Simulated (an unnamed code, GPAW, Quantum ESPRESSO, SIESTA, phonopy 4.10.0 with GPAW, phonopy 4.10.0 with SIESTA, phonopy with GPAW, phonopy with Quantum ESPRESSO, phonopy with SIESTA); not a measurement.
# Be2Sn (Fm-3m): modes at Γ in several programs, part 2 of 2

Wanted: relaxed cell and Γ modes of Be2Sn (Fm-3m), from more than one program.

Quantum ESPRESSO 7.5; DFT LDA, scalar-relativistic, plane waves, PseudoDojo norm-conserving pseudopotentials (first level; the others are named where they enter).

So far, highest optical zone-centre mode (no LO-TO term) (cm⁻¹): step 5 (from forces to phonons, Quantum ESPRESSO LDA (own cell)) 365.

The structure was built from a prototype and need not be the compound's stable phase.

### 8. From forces to phonons, GPAW LDA (own cell)

Level of this step: DFT LDA, scalar-relativistic, plane waves, GPAW PAW setups (phonopy 4.10.0 with GPAW).

Contents of phonons.py:

```python
import numpy as np
import phonopy

ph = phonopy.load('phonopy_disp.yaml', produce_fc=False, is_nac=False)
f = np.load('forces.npy')
ph.forces = f - f.mean(axis=1, keepdims=True)
ph.produce_force_constants()
ph.symmetrize_force_constants()
ph.run_qpoints([[0, 0, 0]])
print('THz', np.round(ph.qpoints.frequencies[0], 3))
ph.set_irreps([0, 0, 0], degeneracy_tolerance=0.05)
ph.show_irreps()
```

Launch:

```sh
> python phonons.py
```

What it wrote:

```text
THz [-0.     0.     0.     8.944  8.944  8.944 10.947 10.947 10.947]

-------------------------------
  Irreducible representations
-------------------------------
q-point: [0. 0. 0.]
Point group: m-3m
Point group at q-point: m-3m

Original rotation matrices:

     1         2         3         4         5         6
 --------  --------  --------  --------  --------  --------
  1  0  0  -1  0  0   1  1  1  -1 -1 -1   0  1  0   0 -1  0
  0  1  0   0 -1  0   0  0 -1   0  0  1   1  0  0  -1  0  0
  0  0  1   0  0 -1  -1  0  0   1  0  0  -1 -1 -1   1  1  1

     7         8         9        10        11        12
 --------  --------  --------  --------  --------  --------
  0  0 -1   0  0  1  -1 -1 -1   1  1  1   0 -1  0   0  1  0
  1  1  1  -1 -1 -1   0  0  1   0  0 -1  -1  0  0   1  0  0
  0 -1  0   0  1  0   0  1  0   0 -1  0   0  0 -1   0  0  1

    13        14        15        16        17        18
 --------  --------  --------  --------  --------  --------
  0  0  1   0  0 -1  -1  0  0   1  0  0   0  0  1   0  0 -1
 -1 -1 -1   1  1  1   0 -1  0   0  1  0   1  0  0  -1  0  0
  1  0  0  -1  0  0   1  1  1  -1 -1 -1   0  1  0   0 -1  0

    19        20        21        22        23        24
 --------  --------  --------  --------  --------  --------
 -1  0  0   1  0  0  -1 -1 -1   1  1  1   0 -1  0   0  1  0
  1  1  1  -1 -1 -1   0  1  0   0 -1  0   0  0 -1   0  0  1
  0  0 -1   0  0  1   1  0  0  -1  0  0   1  1  1  -1 -1 -1

    25        26        27        28        29        30
 --------  --------  --------  --------  --------  --------
  0  1  0   0 -1  0   0  0 -1   0  0  1   1  0  0  -1  0  0
 -1 -1 -1   1  1  1   0 -1  0   0  1  0   0  0  1   0  0 -1
  0  0  1   0  0 -1  -1  0  0   1  0  0  -1 -1 -1   1  1  1

    31        32        33        34        35        36
 --------  --------  --------  --------  --------  --------
  1  1  1  -1 -1 -1   0  1  0   0 -1  0   0  0 -1   0  0  1
[...]
37        38        39        40        41        42
 --------  --------  --------  --------  --------  --------
[...]
43        44        45        46        47        48
 --------  --------  --------  --------  --------  --------
[...]
Transformation matrix:

 0.000  0.500  0.500
 0.500  0.000  0.500
 0.500  0.500  0.000

Rotation matrices after transformation matrix:

     E         i        C4        S4       C4^2       sgh
 --------  --------  --------  --------  --------  --------
[...]
C4        S4       C4^2       sgh       C2        sgd
 --------  --------  --------  --------  --------  --------
[...]
C4^2       sgh       C2        sgd       C3        S6
 --------  --------  --------  --------  --------  --------
[...]
C2        sgd       C3        S6        C4        S4
 --------  --------  --------  --------  --------  --------
[...]
C3        S6        C2        sgd       C3        S6
 --------  --------  --------  --------  --------  --------
[...]
C4        S4        C3        S6        C4        S4
 --------  --------  --------  --------  --------  --------
[...]
0  1  0   0 -1  0   0  0  1   0  0 -1   0  0  1   0  0 -1
  1  0  0  -1  0  0   1  0  0  -1  0  0   0 -1  0   0  1  0

    C3        S6        C2        sgd       C3        S6
 --------  --------  --------  --------  --------  --------
  0 -1  0   0  1  0  -1  0  0   1  0  0   0 -1  0   0  1  0
  0  0  1   0  0 -1   0  0  1   0  0 -1   0  0 -1   0  0  1
 -1  0  0   1  0  0   0  1  0   0 -1  0   1  0  0  -1  0  0

    C2        sgd       C3        S6        C4        S4
 --------  --------  --------  --------  --------  --------
 -1  0  0   1  0  0   0  1  0   0 -1  0   1  0  0  -1  0  0
  0  0 -1   0  0  1   0  0 -1   0  0  1   0  0 -1   0  0  1
  0 -1  0   0  1  0  -1  0  0   1  0  0   0  1  0   0 -1  0

Character table:

  1 (  -0.000): T1u
    ( 3,   0.0) ( 3, 180.0) ( 1,   0.0) ( 1, 180.0) ( 1, 180.0) ( 1,   0.0)
    ( 1,   0.0) ( 1, 180.0) ( 1, 180.0) ( 1,   0.0) ( 1, 180.0) ( 1,   0.0)
    ( 1, 180.0) ( 1,   0.0) ( 1, 180.0) ( 1,   0.0) ( 0,   0.0) ( 0,   0.0)
    ( 1, 180.0) ( 1,   0.0) ( 0,   0.0) ( 0,   0.0) ( 1,   0.0) ( 1, 180.0)
    ( 0,   0.0) ( 0,   0.0) ( 1, 180.0) ( 1,   0.0) ( 0,   0.0) ( 0,   0.0)
    ( 1,   0.0) ( 1, 180.0) ( 0,   0.0) ( 0,   0.0) ( 1,   0.0) ( 1, 180.0)
    ( 0,   0.0) ( 0,   0.0) ( 1, 180.0) ( 1,   0.0) ( 0,   0.0) ( 0,   0.0)
    ( 1, 180.0) ( 1,   0.0) ( 0,   0.0) ( 0,   0.0) ( 1,   0.0) ( 1, 180.0)

  4 (   8.944): T2g
    ( 3,   0.0) ( 3,   0.0) ( 1, 180.0) ( 1, 180.0) ( 1, 180.0) ( 1, 180.0)
    ( 1, 180.0) ( 1, 180.0) ( 1, 180.0) ( 1, 180.0) ( 1,   0.0) ( 1,   0.0)
    ( 1, 180.0) ( 1, 180.0) ( 1,   0.0) ( 1,   0.0) ( 0,   0.0) ( 0,   0.0)
    ( 1,   0.0) ( 1,   0.0) ( 0,   0.0) ( 0,   0.0) ( 1, 180.0) ( 1, 180.0)
    ( 0,   0.0) ( 0,   0.0) ( 1,   0.0) ( 1,   0.0) ( 0,   0.0) ( 0,   0.0)
    ( 1, 180.0) ( 1, 180.0) ( 0,   0.0) ( 0,   0.0) ( 1, 180.0) ( 1, 180.0)
    ( 0,   0.0) ( 0,   0.0) ( 1,   0.0) ( 1,   0.0) ( 0,   0.0) ( 0,   0.0)
    ( 1,   0.0) ( 1,   0.0) ( 0,   0.0) ( 0,   0.0) ( 1, 180.0) ( 1, 180.0)

  7 (  10.947): T1u
    ( 3,   0.0) ( 3, 180.0) ( 1,   0.0) ( 1, 180.0) ( 1, 180.0) ( 1,   0.0)
    ( 1,   0.0) ( 1, 180.0) ( 1, 180.0) ( 1,   0.0) ( 1, 180.0) ( 1,   0.0)
    ( 1, 180.0) ( 1,   0.0) ( 1, 180.0) ( 1,   0.0) ( 0,   0.0) ( 0,   0.0)
    ( 1, 180.0) ( 1,   0.0) ( 0,   0.0) ( 0,   0.0) ( 1,   0.0) ( 1, 180.0)
    ( 0,   0.0) ( 0,   0.0) ( 1, 180.0) ( 1,   0.0) ( 0,   0.0) ( 0,   0.0)
    ( 1,   0.0) ( 1, 180.0) ( 0,   0.0) ( 0,   0.0) ( 1,   0.0) ( 1, 180.0)
    ( 0,   0.0) ( 0,   0.0) ( 1, 180.0) ( 1,   0.0) ( 0,   0.0) ( 0,   0.0)
    ( 1, 180.0) ( 1,   0.0) ( 0,   0.0) ( 0,   0.0) ( 1,   0.0) ( 1, 180.0)
```

Worked out from the results:

```
highest optical zone-centre mode (no LO-TO term) : 365.1 cm⁻¹
lowest optical zone-centre mode                  : 298.3 cm⁻¹
```

No LO-TO term; unit eigenvectors of the mass-weighted matrix. The modes at Γ (shares of kinetic energy by element, %):

```
mode  frequency (cm⁻¹)  symmetry  Sn %  Be %
   1               0.0       T1u    87    13
   2               0.0       T1u    87    13
   3               0.0       T1u    87    13
   4             298.3       T2g     0   100
   5             298.3       T2g     0   100
   6             298.3       T2g     0   100
   7             365.1       T1u    13    87
   8             365.1       T1u    13    87
   9             365.1       T1u    13    87
```

The highest optical mode goes from 365.5 cm⁻¹ in the first level to 365.1 cm⁻¹ in its own cell, of the same volume.

### 9. The two compared: Quantum ESPRESSO LDA PseudoDojo 76 (own cell) and GPAW LDA 650 (own cell)

Modes are matched by rank at each shared wavevector, so modes of unlike symmetry can be paired where their order differs.

Worked out from the results:

```yaml
root_mean_square_difference: 0.91 cm⁻¹
largest_difference: 1.25 cm⁻¹
```

Mode numbers are those of the first run; the acoustic modes at Γ are left out. Frequencies side by side, by row:

```
q (reciprocal lattice)  mode  Quantum ESPRESSO LDA PseudoDojo 76 (own cell) (cm⁻¹)  GPAW LDA 650 (own cell) (cm⁻¹)
                 0 0 0     4                                                 299.6                           298.3
                 0 0 0     5                                                 299.6                           298.3
                 0 0 0     6                                                 299.6                           298.3
                 0 0 0     7                                                 365.5                           365.1
                 0 0 0     8                                                 365.5                           365.1
                 0 0 0     9                                                 365.5                           365.1
```

The largest difference on the solved modes is 1.25 cm⁻¹, 0.34 % of the first level's highest frequency.

### 10. Forces on displaced atoms, SIESTA LDA DZP

Strictly confined atomic orbitals (DZP) keep the basis small; forces then carry an error of the basis and a ripple from the real-space grid.

This step: DFT LDA, numerical atomic orbitals (DZP), PseudoDojo norm-conserving pseudopotentials converted to PSML (SIESTA 5.4.2).

Contents of forces.py:

```python
import os
import numpy as np
from ase.io import read, write
from ase.units import Rydberg
from ase.calculators.siesta import Siesta
from ase.calculators.siesta.parameters import Species
from glob import glob

def calculator(label):
    return Siesta(label='siesta', directory=label, command='mpirun -n 4 siesta < PREFIX.fdf > PREFIX.out', xc='PW92', basis_set='DZP',
                  energy_shift=0.02 * Rydberg, mesh_cutoff=800 * Rydberg, spin='non-polarized', pseudo_path=os.path.abspath('pseudo'), symlink_pseudos=True,
                  species=[Species(symbol=e, basis_set='DZP', pseudopotential=e + '.psml') for e in ['Sn', 'Be']],
                  fdf_arguments={'kgrid.MonkhorstPack': ['12 0 0 0.0', '0 12 0 0.0', '0 0 12 0.0'], 'SCF.DM.Tolerance': 1e-6, 'MaxSCFIterations': 200, 'SCF.MustConverge': True,
                                 'ElectronicTemperature': '0.1 eV', 'SCF.Mixer.Weight': 0.2, 'SCF.Mixer.History': 8, 'Diag.ParallelOverK': True, 'PAO.Polarization.NonPerturbative': True,
                                 'Grid.CellSampling': ['0.5 0.5 0.0', '0.5 0.0 0.5', '0.0 0.5 0.5']})

forces = []
for name in sorted(glob('POSCAR-*')):
    atoms = read(name, format='vasp')
    atoms.calc = calculator(name.replace('POSCAR', 'disp'))
    forces.append(atoms.get_forces())
    print(name, 'energy', round(atoms.get_potential_energy(), 6), 'eV  largest force', round(float(abs(forces[-1]).max()), 5), 'eV/A', flush=True)
np.save('forces.npy', np.array(forces))
```

Contents of POSCAR:

```
Sn Be
 1.0000000000000000
     0.0000000000000000    2.8509432999999968    2.8509432999999991
     2.8509433000000013    0.0000000000000000    2.8509433000000000
     2.8509433000000013    2.8509432999999977    0.0000000000000000
 Sn  Be 
   1   2
Direct
  0.0000000000000000  0.0000000000000000  0.0000000000000000
  0.2500000000000000  0.2500000000000000  0.2500000000000000
  0.7500000000000001  0.7500000000000000  0.7500000000000001
```

Contents of displace.py:

```python
import phonopy
from phonopy.interface.calculator import read_crystal_structure, write_supercells_with_displacements

cell, info = read_crystal_structure('POSCAR', interface_mode='vasp')
ph = phonopy.Phonopy(cell, supercell_matrix=[1, 1, 1], primitive_matrix='P')
ph.generate_displacements(distance=0.02)
write_supercells_with_displacements('vasp', ph.supercell, ph.supercells_with_displacements)
ph.save('phonopy_disp.yaml')
print(len(ph.supercells_with_displacements), 'displaced supercells of', len(ph.supercell), 'atoms')
```

Launch:

```sh
> python displace.py
> python forces.py
```

What it wrote:

```text
POSCAR-001 energy -2885.963286 eV  largest force 0.10275 eV/A
POSCAR-002 energy -2885.964118 eV  largest force 0.05113 eV/A
```

Numbers from this step:

- net force left over, by displaced cell: 5.10e-4, 3.20e-4 eV/Å

The largest force components lie between 0.051 and 0.10 eV/Å.

### 11. Force constants by phonopy, SIESTA LDA DZP

phonons.py is that of step 8.

Launch:

```sh
> python phonons.py
```

What it wrote:

```text
THz [-0.    -0.     0.     8.57   8.57   8.57  10.636 10.636 10.636]

-------------------------------
  Irreducible representations
-------------------------------
q-point: [0. 0. 0.]
Point group: m-3m
Point group at q-point: m-3m

Original rotation matrices:

     1         2         3         4         5         6
 --------  --------  --------  --------  --------  --------
  1  0  0  -1  0  0   1  1  1  -1 -1 -1   0  1  0   0 -1  0
  0  1  0   0 -1  0   0  0 -1   0  0  1   1  0  0  -1  0  0
  0  0  1   0  0 -1  -1  0  0   1  0  0  -1 -1 -1   1  1  1

     7         8         9        10        11        12
 --------  --------  --------  --------  --------  --------
[...]
13        14        15        16        17        18
 --------  --------  --------  --------  --------  --------
[...]
37        38        39        40        41        42
[...]
43        44        45        46        47        48
[...]
Transformation matrix:

 0.000  0.500  0.500
 0.500  0.000  0.500
 0.500  0.500  0.000

[...]
C4        S4       C4^2       sgh       C2        sgd
[...]
C4^2       sgh       C2        sgd       C3        S6
[...]
C2        sgd       C3        S6        C4        S4
[...]
C3        S6        C2        sgd       C3        S6
[...]
C4        S4        C3        S6        C4        S4
[...]
C3        S6        C2        sgd       C3        S6
 --------  --------  --------  --------  --------  --------
[...]
C2        sgd       C3        S6        C4        S4
 --------  --------  --------  --------  --------  --------
[...]
0  0 -1   0  0  1   0  0 -1   0  0  1   0  0 -1   0  0  1
  0 -1  0   0  1  0  -1  0  0   1  0  0   0  1  0   0 -1  0

Character table:

  1 (  -0.000): T1u
    ( 3,   0.0) ( 3, 180.0) ( 1,   0.0) ( 1, 180.0) ( 1, 180.0) ( 1,   0.0)
    ( 1,   0.0) ( 1, 180.0) ( 1, 180.0) ( 1,   0.0) ( 1, 180.0) ( 1,   0.0)
    ( 1, 180.0) ( 1,   0.0) ( 1, 180.0) ( 1,   0.0) ( 0,   0.0) ( 0,   0.0)
[...]
4 (   8.570): T2g
[...]
7 (  10.636): T1u
[...]
( 0,   0.0) ( 0,   0.0) ( 1, 180.0) ( 1,   0.0) ( 0,   0.0) ( 0,   0.0)
    ( 1, 180.0) ( 1,   0.0) ( 0,   0.0) ( 0,   0.0) ( 1,   0.0) ( 1, 180.0)
```

Numbers from this step:

| Item | Value |
| --- | --- |
| highest optical zone-centre mode (no LO-TO term) | 354.8 cm⁻¹ |
| lowest optical zone-centre mode | 285.9 cm⁻¹ |

No LO-TO term; unit eigenvectors of the mass-weighted matrix. The modes at Γ (shares of kinetic energy by element, %):

```
mode  frequency (cm⁻¹)  symmetry  Sn %  Be %
   1               0.0       T1u    87    13
   2               0.0       T1u    87    13
   3               0.0       T1u    87    13
   4             285.9       T2g     0   100
   5             285.9       T2g     0   100
   6             285.9       T2g     0   100
   7             354.8       T1u    13    87
   8             354.8       T1u    13    87
   9             354.8       T1u    13    87
```

The highest optical mode goes from 365 cm⁻¹ in the first level to 355 cm⁻¹ in the same cell.

### 12. Side by side: Quantum ESPRESSO LDA PseudoDojo 76 (own cell) and SIESTA LDA DZP

Numbers from this step:

```yaml
root_mean_square_difference: 12.28 cm⁻¹
largest_difference: 13.7 cm⁻¹
```

Optical modes, paired by symmetry label. Frequencies side by side, by row:

```
q (reciprocal lattice)  mode  Quantum ESPRESSO LDA PseudoDojo 76 (own cell) (cm⁻¹)  SIESTA LDA DZP (cm⁻¹)
                 0 0 0     4                                                 299.6                  285.9
                 0 0 0     5                                                 299.6                  285.9
                 0 0 0     6                                                 299.6                  285.9
                 0 0 0     7                                                 365.5                  354.8
                 0 0 0     8                                                 365.5                  354.8
                 0 0 0     9                                                 365.5                  354.8
```

The largest difference on the solved modes is 13.7 cm⁻¹, 3.7 % of the first level's highest frequency, on a mode that goes from 300 to 286 cm⁻¹.

### 13. The ladder

Results are set side by side.

Optical modes at the zone centre, no LO-TO term. Levels:

```
                                        level  volume (Å³/atom)  highest (cm⁻¹)  median (cm⁻¹)  lowest optical (cm⁻¹)  imaginary modes
Quantum ESPRESSO LDA PseudoDojo 76 (own cell)             15.45           365.5          332.5                  299.6                0
                      GPAW LDA 650 (own cell)             15.46           365.1          331.7                  298.3                0
                               SIESTA LDA DZP             15.45           354.8          320.3                  285.9                0
```

The highest mode spans 354.8 to 365.5 cm⁻¹ over the rows.

### 14. Summary of results

```
space group after relaxation                                                   : Fm-3m
highest and lowest optical mode, Quantum ESPRESSO LDA PseudoDojo 76 (own cell) : 366 and 300 cm⁻¹
highest and lowest optical mode, GPAW LDA 650 (own cell)                       : 365 and 298 cm⁻¹
highest and lowest optical mode, SIESTA LDA DZP                                : 355 and 286 cm⁻¹
highest optical zone-centre mode (no LO-TO term) (first level)                 : 365.5 cm⁻¹
```

In words: With Quantum ESPRESSO LDA the optical modes of Be2Sn at the zone centre run from 300 to 365 cm⁻¹, so it is stable at Γ. In the first level's cell, SIESTA LDA DZP misses Quantum ESPRESSO LDA PseudoDojo 76 by 3.4 % of its highest frequency (root mean square). Each in its own relaxed cell, GPAW LDA 650 misses Quantum ESPRESSO LDA PseudoDojo 76 by 0.25 % of its highest frequency (root mean square). GPAW LDA 650 (own cell) and SIESTA LDA DZP stand 3.1 % apart by the same measure. Where modes are paired by rank, a crossing of modes can hide larger changes than these shares show. No row of the table has an imaginary mode at the zone centre; other wavevectors were not solved. These are harmonic frequencies at zero temperature: anharmonic shifts and linewidths and thermal expansion are left out. In a metal the frequencies hang on the k mesh and the smearing, most of all near Kohn anomalies. The unnamed code's run uses PAW files made for PBE under another functional. The structure is a hypothetical one, built on a prototype. The electrons are smeared by 0.1 eV in the forces, which acts like an electron temperature; in a metal or semimetal, modes can move by several per cent with it and with the k mesh.

[Host names and launcher messages were left out of these logs when they were recorded.]

[Logs are printed without paths, hosts, clocks, repeated set-up lines and the standing remarks that a program may print on its own settings, such as how far it seeks lower states.]

[Hosts, paths, dates, database ids (printed as entryN), source tags and the programs' standing remarks are cut or masked in the printed files.]
